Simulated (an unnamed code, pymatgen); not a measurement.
# What does BaHfSn3 look like in a diffractometer?

Space group I4mm (no. 107), a = 5.4954 Å, c = 10.7278 Å.

```csv
site,atom,x,y,z
2a,Hf,0,0,0.3329
2a,Ba,1/2,1/2,0.4978
2a,Sn,1/2,1/2,0.1064
4b,Sn,1/2,0,0.2429
```

A made-up structure: cell and coordinates come from a PBE relaxation of a made-up starting structure.

Give the powder pattern for neutrons of λ = 1.909 Å, 2θ from 0° to 60° (lines of intensity 0.5 or more; isotropic B of 1.01 Å² (Hf), 1.04 Å² (Ba) and 1.1 Å² (Sn)).

```
2θ (°)   d (Å)      I  hkl
20.501  5.3639   18.5  002
22.507  4.8911   13.4  101
28.439  3.8859    8.7  110
35.314  3.1469   60.8  112
37.139  2.9973   65.5  103
40.654  2.7477  100.0  200
41.697  2.6820    5.5  004
45.947  2.4455   15.3  202
46.962  2.3956    6.5  211
51.244  2.2073   52.7  114
56.232  2.0254   60.0  213
57.054  1.9986    9.1  105
58.848  1.9429   50.1  220
59.647  1.9193   11.2  204
```

The strongest lines are 200 at 40.65°, 103 at 37.14° and 112 at 35.31°. Calculated with pymatgen: kinematic powder neutron diffraction, constant wavelength, bound coherent scattering lengths of natural elements, Lorentz factor 1/(sin² θ cos θ), nuclear scattering alone.

Intensity goes as |F|² × multiplicity × Lorentz factor, with F = Σ b exp(−B s²) × Σ exp 2πi(hx + ky + lz) over the elements, s = sin θ/λ (b in fm):

| hkl | s (Å⁻¹) | Hf: b·T × phase sum | Ba: b·T × phase sum | Sn: b·T × phase sum | abs F | m | L | I |
| --- | --- | --- | --- | --- | --- | --- | --- | --- |
| 200 | 0.182 | 7.45 × (2.00) | 4.90 × (2.00) | 6.00 × (6.00) | 60.7 | 4 | 8.8 | 100.0 |
| 103 | 0.167 | 7.49 × (2.00-0.02i) | 4.93 × (2.00-0.08i) | 6.04 × (0.84-1.81i) | 32.0 | 8 | 10.4 | 65.5 |
| 114 | 0.227 | 7.31 × (-0.98+1.74i) | 4.81 × (2.00-0.11i) | 5.88 × (-5.72+1.61i) | 38.0 | 8 | 5.9 | 52.7 |

For 200, |F| is 100 % of what all atoms in phase would give; for 103 it is 52 %.

Wall times of the underlying runs (BaHfSn3), all on 4 threads of Arm Neoverse V2, shared host:

| program | run | level | atoms | k-mesh | cutoff | wall time |
| --- | --- | --- | --- | --- | --- | --- |
| pymatgen | neutron powder pattern | – | – | – | – | 1.1 s |
| unnamed code | cell relaxation | PBE | 5 | 8×8×8 | 420 eV | 67 s |

[Logs are printed without paths, hosts, clocks, repeated set-up lines and the standing remarks that a program may print on its own settings, such as how far it seeks lower states.]

[A formula made up here can match a known compound.]
